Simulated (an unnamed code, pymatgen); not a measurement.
# Powder patterns of CaTlH3 with pymatgen

Aim: the powder lines of CaTlH3, from the structure by a short script. The structure is made up (other elements in a known structure type) and was relaxed with DFT (PBE) in that symmetry; it need not be stable.

Library: pymatgen 2026.9.24; kinematic powder neutron diffraction, constant wavelength, bound coherent scattering lengths of natural elements, Lorentz factor 1/(sin² θ cos θ), nuclear scattering alone.

## Run 1: neutrons of λ = 1.1545 Å

Contents of sample.cif:

```cif
data_sample
_cell_length_a 4.40414
_cell_length_b 4.40414
_cell_length_c 4.40414
_cell_angle_alpha 90.0000
_cell_angle_beta 90.0000
_cell_angle_gamma 90.0000
_space_group_name_H-M_alt 'Pm-3m'
_space_group_IT_number 221
loop_
_space_group_symop_operation_xyz
  'x,y,z'
  '-x,-y,-z'
  '-y,x,z'
  'y,-x,-z'
  '-x,-y,z'
  'x,y,-z'
  'y,-x,z'
  '-y,x,-z'
  'x,-y,-z'
  '-x,y,z'
  '-y,-x,-z'
  'y,x,z'
  '-x,y,-z'
  'x,-y,z'
  'y,x,-z'
  '-y,-x,z'
  'z,x,y'
  '-z,-x,-y'
  'z,-y,x'
  '-z,y,-x'
  'z,-x,-y'
  '-z,x,y'
  'z,y,-x'
  '-z,-y,x'
  '-z,x,-y'
  'z,-x,y'
  '-z,-y,-x'
  'z,y,x'
  '-z,-x,y'
  'z,x,-y'
  '-z,y,x'
  'z,-y,-x'
  'y,z,x'
  '-y,-z,-x'
  'x,z,-y'
  '-x,-z,y'
  '-y,z,-x'
  'y,-z,x'
  '-x,z,y'
  'x,-z,-y'
  '-y,-z,x'
  'y,z,-x'
  '-x,-z,-y'
  'x,z,y'
  'y,-z,-x'
  '-y,z,x'
  'x,-z,y'
  '-x,z,-y'
loop_
_atom_site_label
_atom_site_type_symbol
_atom_site_fract_x
_atom_site_fract_y
_atom_site_fract_z
_atom_site_occupancy
  Tl1 Tl 0.000000 0.000000 0.000000 1
  Ca1 Ca 0.500000 0.500000 0.500000 1
  H1 H 0.500000 0.500000 0.000000 1
```

File run.py:

```python
from pymatgen.analysis.diffraction.neutron import NDCalculator
from pymatgen.core import Structure

s = Structure.from_file("sample.cif")
print(s.composition.formula, "|", len(s), "sites | density %.3f g/cm^3" % s.density)
calc = NDCalculator(wavelength=1.1545, debye_waller_factors={"Tl": 0.49, "Ca": 1.14, "H": 1.74})
pat = calc.get_pattern(s, two_theta_range=(2, 85))
print("2theta      d       I   hkl x multiplicity")
for tt, d, i, hkls in zip(pat.x, pat.d_hkls, pat.y, pat.hkls):
    if i >= 1:
        print("%7.3f %7.4f %7.2f  " % (tt, d, i) + " ".join("(" + " ".join(map(str, h["hkl"])) + ")x%d" % h["multiplicity"] for h in hkls))
```

```console
$ python run.py
```

```text
Ca1 Tl1 H3 | 5 sites | density 4.811 g/cm^3
2theta      d       I   hkl x multiplicity
 15.063  4.4041   21.06  (1 0 0)x6
 21.364  3.1142  100.00  (1 1 0)x12
 26.243  2.5427    6.45  (1 1 1)x8
 34.085  1.9696   16.28  (2 1 0)x24
 37.453  1.7980   62.87  (2 1 1)x24
 46.309  1.4680   10.99  (2 2 1)x24 (3 0 0)x6
 48.973  1.3927   35.73  (3 1 0)x24
 51.534  1.3279    2.94  (3 1 1)x24
 56.404  1.2215    5.94  (3 2 0)x24
 58.736  1.1771   48.58  (3 2 1)x48
 65.424  1.0682    8.93  (4 1 0)x24 (3 2 2)x24
 67.571  1.0381   27.11  (4 1 1)x24 (3 3 0)x12
 71.770  0.9848    1.43  (4 2 0)x24
 73.831  0.9611    7.15  (4 2 1)x48
 75.871  0.9390   14.24  (3 3 2)x24
 79.898  0.8990    1.40  (4 2 2)x24
 81.892  0.8808    3.74  (4 3 0)x24 (5 0 0)x6
 83.876  0.8637   35.05  (4 3 1)x48 (5 1 0)x24
```

Time and hardware: 1 s on 4 threads of AMD EPYC 9R14 (Zen 4), with other jobs on the host, peak memory 0.16 GiB.

18 lines are printed; the strongest is 110 at 21.36° (d = 3.114 Å).

**Reading.** The cell of run 1 is cubic, Pm-3m. In the true structure no condition holds for general hkl: the lattice is primitive. The space group sets no further condition on zones or rows. Absences alone leave P23, Pm-3, P432, P-43m and Pm-3m; intensities must choose among them.

[Logs are printed without paths, hosts, clocks, repeated set-up lines and the standing remarks that a program may print on its own settings, such as how far it seeks lower states.]

[A formula made up here can match a known compound.]
